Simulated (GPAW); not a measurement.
# VGe2N4 monolayer: simulated STM images

Wanted: filled- and empty-state images of VGe2N4 monolayer, with its work function.

Program: GPAW 26.7.0. Level of theory: GPAW, PAW setups; layer in a repeated cell with vacuum, relaxation of atoms and in-plane cell, in the first sound run; inputs show where later runs differ. Results are calculated unless marked as measured.

## Step 1: The structure

The cell holds 7 atoms: 4 N, 2 Ge and 1 V. Its edges and angles: a = 3.020 Å, b = 3.020 Å, c = 25.076 Å, α = 90.0°, β = 90.0°, γ = 120.0°. Vacuum lies along c.

## Step 2: Relaxation

The atoms are relaxed first, since the surface dipole, and with it the work function, follows the positions of the outer layers.

The input, run.py:

```python
import json
import numpy as np
from ase import Atoms
from ase.filters import FrechetCellFilter
from ase.optimize import BFGS
from gpaw import GPAW, PW

slab = Atoms(
    ['N', 'Ge', 'N', 'V', 'N', 'Ge', 'N'],
    positions=[
        [0.00000, 0.00000, 9.00000],
        [-0.00000, 1.74360, 9.58776],
        [-0.00000, 1.74360, 11.42776],
        [0.00000, 0.00000, 12.53788],
        [-0.00000, 1.74360, 13.64799],
        [-0.00000, 1.74360, 15.48799],
        [0.00000, 0.00000, 16.07576]],
    cell=[[3.02, 0.0, 0.0], [-1.51, 2.6154, 0.0], [0.0, 0.0, 25.0758]],
    pbc=[True, True, True],
    magmoms=[0.0, 0.0, 0.0, 1.0, 0.0, 0.0, 0.0])

slab.calc = GPAW(mode=PW(600), xc='PBE', kpts={'size': (12, 12, 1), 'gamma': True},
                 occupations={'name': 'fermi-dirac', 'width': 0.05}, nbands='200%',
                 convergence={'density': 1e-05}, maxiter=200,
                 symmetry={'tolerance': 1e-3}, txt='slab.txt')
result = {}
# The in-plane cell is free; stress needs a cell that repeats along all three vectors
path = []
opt = BFGS(FrechetCellFilter(slab, mask=[1, 1, 0, 0, 0, 1]), maxstep=0.2)
opt.attach(lambda: path.append((slab.get_potential_energy(), slab.positions.tolist(), slab.get_forces().tolist())))
result['relaxed'] = bool(opt.run(fmax=0.02, steps=45))
result['path'] = path
result['cell'] = slab.cell.tolist()
print('in-plane lattice', slab.cell.cellpar().round(4)[[0, 1, 5]])
energy = slab.get_potential_energy()
fermi = slab.calc.get_fermi_level()
v = slab.calc.get_electrostatic_potential().mean((0, 1)) - fermi
n = slab.calc.get_pseudo_density().mean((0, 1))
L = slab.cell[2, 2]
z = np.arange(len(v)) * L / len(v)
low, high = slab.positions[:, 2].min(), slab.positions[:, 2].max()
below, above = np.interp([low - 6.8, high + 6.8], z, v)
slopes = [np.interp(x, z, np.gradient(v, z)) for x in (low - 6.8, high + 6.8)]
eps = np.array([[slab.calc.get_eigenvalues(k, s) for k in range(len(slab.calc.get_ibz_k_points()))]
                for s in range(slab.calc.get_number_of_spins())]) - fermi
top, bottom = eps[eps < 0].max(), eps[eps > 0].min()
dipole = slab.get_dipole_moment()[2]
print(f'energy {energy:.4f} eV, Fermi level {fermi:.4f} eV, dipole {dipole:.5f} e A')
print(f'potential 6.8 A off the faces, from the Fermi level: lower {below:.4f} eV, upper {above:.4f} eV')
print(f'slope of the potential there: lower {slopes[0]:.5f}, upper {slopes[1]:.5f} eV/A')
print(f'nearest levels on the mesh: {top:.4f} and {bottom:.4f} eV')
print('magnetic moment', round(slab.get_magnetic_moment(), 3))
result.update(energy=energy, fermi=fermi, dipole=dipole, below=below, above=above, slopes=slopes, edges=[top, bottom],
              z=z.tolist(), v=v.tolist(), n=n.tolist(), positions=slab.positions.tolist(),
              forces=slab.get_forces(apply_constraint=False).tolist(), moments=slab.get_magnetic_moments().tolist())
json.dump(result, open('result.json', 'w'))
```

Launch:

```bash
$ OMP_NUM_THREADS=1 OPENBLAS_NUM_THREADS=1 python run.py
```

Log:

```text
Step          Energy          fmax
BFGS:    0      -51.801901        0.802044
BFGS:    1      -51.823824        0.762200
BFGS:    2      -51.887114        0.866490
BFGS:    3      -51.906078        0.980621
BFGS:    4      -51.914354        0.659946
BFGS:    5      -51.915614        0.173877
BFGS:    6      -51.913935        0.084410
BFGS:    7      -51.913267        0.052934
BFGS:    8      -51.912658        0.039066
BFGS:    9      -51.911415        0.044975
BFGS:   10      -51.907983        0.043218
BFGS:   11      -51.906911        0.021740
BFGS:   12      -51.906764        0.006060
in-plane lattice [  2.973   2.973 120.   ]
energy -51.9042 eV, Fermi level -0.2190 eV, dipole 0.00068 e A
potential 6.8 A off the faces, from the Fermi level: lower 5.9515 eV, upper 5.9548 eV
slope of the potential there: lower -0.00129, upper -0.00035 eV/A
nearest levels on the mesh: -0.0454 and 0.1469 eV
magnetic moment 0.97
```

It took 52 min on 1 thread of Arm Neoverse V1, shared host; peak memory 1.1 GiB.

Numbers from this step:

```
dipole along the normal                    : 6.85e-4 e·Å
levels nearest the Fermi level on the mesh : -0.04539, 0.1469 eV from the Fermi level
site moments                               : 0.001706, 0.005343, -0.02893, 0.9071, -0.02893, 0.005343, 0.001706 μB
sum of the site moments                    : 0.8634 μB
```

The electrostatic potential energy of an electron (without an applied field's), less the Fermi level, planar mean oscillates, so the rows of the table below give means over windows of 1.13 Å about each position, cut where the curve ends. Its maxima inside the range that stand out by 2 % of the span (Å: eV): 10.7: 0.710, 11.8: -6.92, 13.2: -6.92, 14.4: 0.715. Its minima: 9.5: -23.2, 11.4: -12.0, 12.5: -17.7, 13.7: -12.0, 15.6: -23.2.

Table of electrostatic potential energy of an electron (without an applied field's), less the Fermi level, planar mean by z; means over each step:

```csv
z (Å),"electrostatic potential energy of an electron (without an applied field's), less the Fermi level, planar mean (eV)"
0.56,5.95
1.69,5.95
2.82,5.95
3.95,5.95
5.08,5.95
6.21,5.93
7.34,5.53
8.47,-6.80
9.60,-17.5
10.73,-2.30
11.86,-10.5
12.99,-11.7
14.12,-3.84
15.25,-14.2
16.38,-11.3
17.52,5.09
18.64,5.93
19.77,5.95
20.90,5.95
22.04,5.95
23.16,5.95
24.29,5.95
```

Pseudo valence density, planar mean against z:

```csv
z (Å),"pseudo valence density, planar mean (e/Å³)"
6,1.8e-4
7,0.00471
8,0.141
9,0.865
10,0.308
11,0.478
12,0.716
13,0.851
14,0.541
15,0.293
16,0.831
17,0.187
18,0.00610
19,2.2e-4
20,9.0e-6
```

Site moment by atom:

```csv
atom,site moment (μB)
N1,0.002
Ge2,0.005
N3,-0.029
V4,0.907
N5,-0.029
Ge6,0.005
N7,0.002
```

The relaxation lowered the energy of the cell by 0.104 eV (energies extrapolated to zero smearing; the optimiser's log prints free energies). The largest force left on a free atom is 0.0061 eV/Å.

## Step 3: Plane waves, PBE

With the geometry fixed, the planar mean of the potential gives the vacuum level on each side.

This step: GPAW, PAW setups; slab in vacuum (GPAW 26.7.0).

The cell differs from the one that the last finished run ended in (c 25.076 → 25.437 Å).

The input, run.py:

```python
import json
import numpy as np
from ase import Atoms
from ase.dft.stm import STM
from gpaw import GPAW, PW

slab = Atoms(
    ['N', 'Ge', 'N', 'V', 'N', 'Ge', 'N'],
    positions=[
        [0.00000, 0.00000, 9.00000],
        [-0.00000, 1.71646, 9.68067],
        [-0.00000, 1.71646, 11.57415],
        [-0.00000, -0.00000, 12.71850],
        [-0.00000, 1.71646, 13.86285],
        [-0.00000, 1.71646, 15.75633],
        [-0.00000, -0.00000, 16.43701]],
    cell=[[2.97299, -0.0, 0.0], [-1.48649, 2.57469, 0.0], [0.0, 0.0, 25.437]],
    pbc=[True, True, False],
    magmoms=[0.0, 0.0, 0.0, 1.0, 0.0, 0.0, 0.0])

slab.calc = GPAW(mode=PW(500), xc='PBE', kpts={'size': (12, 12, 1), 'gamma': True},
                 occupations={'name': 'fermi-dirac', 'width': 0.05}, nbands='200%',
                 convergence={'density': 1e-05}, maxiter=200,
                 poissonsolver={'dipolelayer': 'xy'},
                 symmetry={'tolerance': 1e-3}, txt='slab.txt')
result = {}
energy = slab.get_potential_energy()
fermi = slab.calc.get_fermi_level()
v = slab.calc.get_electrostatic_potential().mean((0, 1)) - fermi
n = slab.calc.get_pseudo_density().mean((0, 1))
L = slab.cell[2, 2]
z = np.arange(len(v)) * L / len(v)
low, high = slab.positions[:, 2].min(), slab.positions[:, 2].max()
below, above = np.interp([low - 6.8, high + 6.8], z, v)
slopes = [np.interp(x, z, np.gradient(v, z)) for x in (low - 6.8, high + 6.8)]
eps = np.array([[slab.calc.get_eigenvalues(k, s) for k in range(len(slab.calc.get_ibz_k_points()))]
                for s in range(slab.calc.get_number_of_spins())]) - fermi
top, bottom = eps[eps < 0].max(), eps[eps > 0].min()
dipole = slab.get_dipole_moment()[2]
print(f'energy {energy:.4f} eV, Fermi level {fermi:.4f} eV, dipole {dipole:.5f} e A')
print(f'potential 6.8 A off the faces, from the Fermi level: lower {below:.4f} eV, upper {above:.4f} eV')
print(f'slope of the potential there: lower {slopes[0]:.5f}, upper {slopes[1]:.5f} eV/A')
print(f'nearest levels on the mesh: {top:.4f} and {bottom:.4f} eV')
print('magnetic moment', round(slab.get_magnetic_moment(), 3))
result.update(energy=energy, fermi=fermi, dipole=dipole, below=below, above=above, slopes=slopes, edges=[top, bottom],
              z=z.tolist(), v=v.tolist(), n=n.tolist(), positions=slab.positions.tolist(),
              forces=slab.get_forces(apply_constraint=False).tolist(), moments=slab.get_magnetic_moments().tolist())

# Images need the states of the whole zone, up to time reversal
slab.calc = slab.calc.fixed_density(symmetry={'point_group': False}, txt='states.txt', nbands='260%',
                                    convergence={'bands': 'CBM+0.8'})
stm = STM(slab)
result['stm'] = []
for bias in [-0.5, 0.5]:
    height = high + 4.0
    current = stm.get_averaged_current(bias, height)
    x, y, h = stm.scan(bias, current)
    i, f = divmod(height / L * stm.ldos.shape[2], 1)
    I = abs((1 - f) * stm.ldos[:, :, int(i)] + f * stm.ldos[:, :, int(i) + 1])
    print(f'bias {bias} V: mean current at 4.0 A {current:.4e}, corrugation {np.ptp(h):.4f} A')
    result['stm'].append(dict(bias=bias, current=current, h=(h - high).tolist(), I=I.tolist()))
json.dump(result, open('result.json', 'w'))
```

Log:

```text
energy -50.2505 eV, Fermi level -0.2757 eV, dipole 0.00163 e A
potential 6.8 A off the faces, from the Fermi level: lower 5.9303 eV, upper 5.9291 eV
slope of the potential there: lower -0.00112, upper 0.00112 eV/A
nearest levels on the mesh: -0.0443 and 0.1449 eV
magnetic moment 0.97
bias -0.5 V: mean current at 4.0 A 1.8032e-07, corrugation 0.1872 A
bias 0.5 V: mean current at 4.0 A 4.5806e-08, corrugation 0.4461 A
```

Run time: 11 min. Hardware: 1 thread; peak memory 1.2 GiB.

Numbers from this step:

| Property | Result |
| --- | --- |
| dipole along the normal | 0.001633 e·Å |
| levels nearest the Fermi level on the mesh | -0.04427, 0.1449 eV from the Fermi level |
| upper work function | 5.929 eV |
| lower work function | 5.930 eV |
| site moments | 0.001657, 0.005364, -0.02856, 0.9060, -0.02856, 0.005364, 0.001657 μB |
| corrugation -0.5 | 0.1872 Å |
| corrugation 0.5 | 0.4461 Å |
| sum of the site moments | 0.8629 μB |

The electrostatic potential energy of an electron (without an applied field's), less the Fermi level, planar mean oscillates, so the rows of the table below give means over windows of 1.13 Å about each position, cut where the curve ends. Its maxima inside the range that stand out by 2 % of the span (Å: eV): 10.8: 0.663, 12.0: -6.98, 13.5: -6.98, 14.6: 0.663. Its minima: 9.6: -23.2, 11.6: -12.0, 12.7: -17.7, 13.8: -12.0, 15.8: -23.2.

Table of electrostatic potential energy of an electron (without an applied field's), less the Fermi level, planar mean by z; means over each step:

```csv
z (Å),"electrostatic potential energy of an electron (without an applied field's), less the Fermi level, planar mean (eV)"
0.56,5.93
1.69,5.93
2.82,5.93
3.95,5.93
5.08,5.93
6.21,5.92
7.34,5.69
8.47,-2.98
9.60,-19.4
10.73,-2.24
11.86,-9.35
12.99,-12.7
14.12,-5.29
15.25,-10.8
16.38,-15.2
17.52,4.33
18.64,5.88
19.77,5.92
20.90,5.93
22.04,5.93
23.16,5.93
24.29,5.93
```

Table of pseudo valence density, planar mean by z:

```csv
z (Å),"pseudo valence density, planar mean (e/Å³)"
6,9.9e-5
7,0.00260
8,0.0795
9,0.843
10,0.286
11,0.345
12,0.665
13,1.30
14,0.659
15,0.244
16,0.567
17,0.328
18,0.0114
19,4.1e-4
20,2.1e-5
```

Tip height over the top atom over a1 and a2. Sample bias -0.5 V, constant current at the mean current 4.0 Å over the top atom.

Ten even steps from '_' (3.90 Å) to '@' (4.08 Å):
```
==------++##@@@@@@@@##++------==
----::::::**%%%%%%**::::::----::
::--::__..**####**..__::--::____
++++::..==++++++==..::++++..__..
**##****++++++++****##**==____==
%%@@%%##++++++##%%@@%%++______++
%%@@%%##++++##%%@@%%**--____--**
@@@@%%**==**%%@@@@##**==::==**##
%%@@**....**@@%%##****++++****##
%%##::__::##%%******************
**++::::++**++--==++****++==--++
++--::--++==____::++**++::____==
::----::..______==****==______..
------________--******--________
====::__..==++**####**++==..__::
--==--::++**%%%%@@%%%%**++::--==
```
Columns: a1 from 0 to 0.938; rows upwards: a2 from 0 to 0.938.

Local density of states summed over the bias window over a1 and a2. Sample bias -0.5 V, constant height 4.0 Å over the top atom.

Values in units of 1e-7 arbitrary, 16 rows by 16 columns:
```
1.7 1.7 1.7 1.7 1.8 1.9 2.0 2.1 2.1 2.0 1.9 1.8 1.7 1.7 1.7 1.7
1.7 1.7 1.6 1.6 1.7 1.8 2.0 2.1 2.0 1.8 1.7 1.6 1.6 1.7 1.7 1.7
1.7 1.7 1.6 1.6 1.6 1.9 2.0 2.0 1.9 1.6 1.6 1.6 1.7 1.7 1.7 1.7
1.8 1.8 1.7 1.6 1.8 1.9 1.9 1.9 1.8 1.6 1.7 1.8 1.8 1.7 1.6 1.7
1.9 1.9 1.8 1.9 1.9 1.8 1.8 1.9 1.9 1.8 1.9 1.9 1.8 1.6 1.6 1.8
2.0 2.0 2.0 2.0 1.9 1.8 1.9 2.0 2.0 2.0 2.0 1.8 1.6 1.5 1.6 1.8
2.1 2.1 2.1 2.0 1.9 1.9 2.0 2.1 2.1 2.1 1.9 1.7 1.5 1.5 1.7 1.9
2.1 2.1 2.0 1.9 1.8 1.9 2.0 2.1 2.1 2.0 1.9 1.7 1.6 1.7 1.9 2.0
2.1 2.0 1.8 1.6 1.6 1.8 2.0 2.1 2.0 2.0 1.9 1.8 1.8 1.9 2.0 2.0
2.0 1.9 1.7 1.6 1.7 1.9 2.0 1.9 1.9 1.9 1.9 1.9 1.9 1.9 1.9 1.9
1.9 1.8 1.6 1.6 1.8 1.9 1.8 1.7 1.7 1.8 1.9 1.9 1.8 1.7 1.7 1.8
1.8 1.7 1.6 1.7 1.8 1.8 1.6 1.5 1.6 1.8 1.9 1.8 1.6 1.5 1.6 1.8
1.7 1.7 1.7 1.7 1.7 1.6 1.5 1.5 1.7 1.9 1.9 1.7 1.5 1.5 1.6 1.7
1.7 1.7 1.7 1.7 1.6 1.6 1.6 1.7 1.9 2.0 1.9 1.7 1.6 1.6 1.6 1.7
1.7 1.7 1.7 1.7 1.7 1.8 1.8 1.9 2.0 2.0 1.9 1.8 1.8 1.7 1.7 1.7
1.7 1.7 1.7 1.7 1.8 1.9 2.0 2.1 2.1 2.1 2.0 1.9 1.8 1.7 1.7 1.7
```
Columns: a1 from 0 to 0.938; rows upwards: a2 from 0 to 0.938.

Tip height over the top atom over a1 and a2. Sample bias 0.5 V, constant current at the mean current 4.0 Å over the top atom.

Ten even steps from '0' (3.69 Å) to '9' (4.14 Å):
```
5449449999449445
5499999899999456
4999998899999466
4499877789944565
4499777799444554
7998777899744444
9988778899743347
9999899998633368
9999999986422468
7499947764505467
4499444432002344
4999444332523344
4444554334433455
5456654466644566
5566544788744566
9554447999744455
```
Columns: a1 from 0 to 0.938; rows upwards: a2 from 0 to 0.938.

Local density of states summed over the bias window over a1 and a2. Sample bias 0.5 V, constant height 4.0 Å over the top atom.

Values in units of 1e-8 arbitrary, 16 rows by 16 columns:
```
4.4 4.1 4.3 4.5 4.3 4.4 5.0 5.4 5.4 5.0 4.4 4.3 4.5 4.3 4.1 4.4
4.3 4.3 4.9 4.7 4.4 5.0 5.4 5.4 5.4 5.0 4.4 4.7 4.9 4.3 4.3 4.6
4.3 4.5 4.7 4.6 5.0 5.6 5.7 5.7 5.6 5.0 4.6 4.7 4.5 4.3 4.5 4.5
4.1 4.3 4.4 5.0 5.6 5.7 5.6 5.7 5.6 5.0 4.4 4.3 4.1 4.3 4.4 4.3
4.0 4.4 5.0 5.6 5.7 5.4 5.4 5.7 5.6 5.0 4.4 4.0 4.0 4.3 4.3 4.0
4.7 5.0 5.4 5.7 5.6 5.4 5.6 5.7 5.4 5.0 4.7 4.2 4.0 4.1 4.0 4.2
5.5 5.4 5.4 5.7 5.7 5.7 5.7 5.4 5.4 5.5 4.9 4.0 3.6 3.6 4.0 4.9
5.8 5.4 5.4 5.6 5.6 5.6 5.4 5.4 5.8 5.7 4.4 3.4 3.3 3.4 4.4 5.7
5.5 5.0 5.0 5.0 5.0 5.0 5.0 5.5 5.7 4.6 3.6 3.7 3.7 3.6 4.6 5.7
4.7 4.4 4.4 4.6 4.4 4.4 4.7 4.9 4.4 3.6 4.1 4.5 4.1 3.6 4.4 4.9
4.0 4.3 4.7 4.7 4.3 4.0 4.2 4.0 3.4 3.7 4.5 4.5 3.7 3.4 4.0 4.2
4.1 4.5 4.9 4.5 4.1 4.0 4.0 3.6 3.3 3.7 4.1 3.7 3.3 3.6 4.0 4.0
4.3 4.3 4.3 4.3 4.3 4.3 4.1 3.6 3.4 3.6 3.6 3.4 3.6 4.1 4.3 4.3
4.3 4.1 4.3 4.5 4.4 4.3 4.0 4.0 4.4 4.6 4.4 4.0 4.0 4.3 4.4 4.5
4.4 4.4 4.6 4.5 4.3 4.0 4.2 4.9 5.7 5.7 4.9 4.2 4.0 4.3 4.5 4.6
4.6 4.4 4.3 4.3 4.1 4.0 4.7 5.5 5.8 5.5 4.7 4.0 4.1 4.3 4.3 4.4
```
Columns: a1 from 0 to 0.938; rows upwards: a2 from 0 to 0.938.

Force by atom:

```csv
atom,x (eV/Å),y (eV/Å),z (eV/Å),size
N1,0.0000,0.0000,-0.0204,0.0204
Ge2,0.0000,0.0000,0.0667,0.0667
N3,0.0000,0.0000,-0.0557,0.0557
V4,0.0000,0.0000,0.0000,0.0000
N5,0.0000,0.0000,0.0557,0.0557
Ge6,0.0000,0.0000,-0.0667,0.0667
N7,0.0000,0.0000,0.0204,0.0204
```

The potential is flat to 0.001 eV/Å where it is read, so the vacuum is wide enough.

## Step 4: A changed run

One more run, with changed settings.

Changes to run.py since step 3:

```diff
@@ -3,4 +3,4 @@
 from ase import Atoms
-from ase.dft.stm import STM
 from gpaw import GPAW, PW
+from gpaw.external import ConstantElectricField
 
@@ -22,4 +22,5 @@
                  occupations={'name': 'fermi-dirac', 'width': 0.05}, nbands='200%',
-                 convergence={'density': 1e-05}, maxiter=200,
+                 convergence={'density': 1e-05}, maxiter=75,
                  poissonsolver={'dipolelayer': 'xy'},
+                 external=ConstantElectricField(3.0, [0, 0, 1]),
                  symmetry={'tolerance': 1e-3}, txt='slab.txt')
@@ -47,16 +48,2 @@
               forces=slab.get_forces(apply_constraint=False).tolist(), moments=slab.get_magnetic_moments().tolist())
-
-# Images need the states of the whole zone, up to time reversal
-slab.calc = slab.calc.fixed_density(symmetry={'point_group': False}, txt='states.txt', nbands='260%',
-                                    convergence={'bands': 'CBM+0.8'})
-stm = STM(slab)
-result['stm'] = []
-for bias in [-0.5, 0.5]:
-    height = high + 4.0
-    current = stm.get_averaged_current(bias, height)
-    x, y, h = stm.scan(bias, current)
-    i, f = divmod(height / L * stm.ldos.shape[2], 1)
-    I = abs((1 - f) * stm.ldos[:, :, int(i)] + f * stm.ldos[:, :, int(i) + 1])
-    print(f'bias {bias} V: mean current at 4.0 A {current:.4e}, corrugation {np.ptp(h):.4f} A')
-    result['stm'].append(dict(bias=bias, current=current, h=(h - high).tolist(), I=I.tolist()))
 json.dump(result, open('result.json', 'w'))
```

Log:

```text
energy -52.5758 eV, Fermi level -3.9459 eV, dipole 1.77115 e A
potential 6.8 A off the faces, from the Fermi level: lower 33.7587 eV, upper -6.1564 eV
slope of the potential there: lower -1.95727, upper 0.03458 eV/A
nearest levels on the mesh: -0.0092 and 0.1001 eV
magnetic moment 0.895
```

Elapsed: 24 min, on 1 thread; peak memory 0.87 GiB.

The run finished. A setting was moved off its sound value on purpose, so it serves as a test and not as the result.

The fault put into the input: a field far too strong (field = 3.0).

Side by side:

```csv
quantity,this run,sound run,difference
dipole along the normal (e·Å),1.7711,0.0016333,1.77
sum of the site moments (μB),0.80720,0.86288,-0.0557
```

The two runs differ clearly in the dipole along the normal: 1.77 e·Å against 0.00163 e·Å.

## Step 5: Summary of results

```json
{"work function, both faces": "5.93 eV", "dipole along the normal": "0.0016 e Å, near the numerical noise", "corrugation at -0.5 V": "0.187 Å as printed, 0.12 Å or less without short-wave noise", "corrugation at 0.5 V": "0.446 Å as printed, 0.30 Å or less without short-wave noise"}
```

At -0.5 V and 0.5 V GPAW's map carries short-wave noise, which can't be real at this height: without waves under 1.5 Å it spans 0.12 Å against 0.19 Å printed and 0.30 Å against 0.45 Å printed. The reading below uses the filtered value, which may still be too high. The corrugation at constant current is largest at 0.5 V, where the tip height varies by 0.30 Å over the cell. Negative sample bias images filled states, positive bias empty ones. The images are of Tersoff-Hamann type: an s-wave tip, no tip-sample forces, heights closer than in a microscope. The small printed dipole stands for a step of -39 meV from the lower to the upper face, and the probes find -1.2 meV; values this small are near the numerical noise of both. One magnetic start was tried; another order may lie lower. The layer's cell and atoms come from the relaxation; spin-orbit coupling and temperature are left out.

[Logs are printed without paths, hosts, clocks, repeated set-up lines and the standing remarks that a program may print on its own settings, such as how far it seeks lower states.]

[Hosts, paths, dates, database ids (printed as entryN), source tags and the programs' standing remarks are cut or masked in the printed files.]
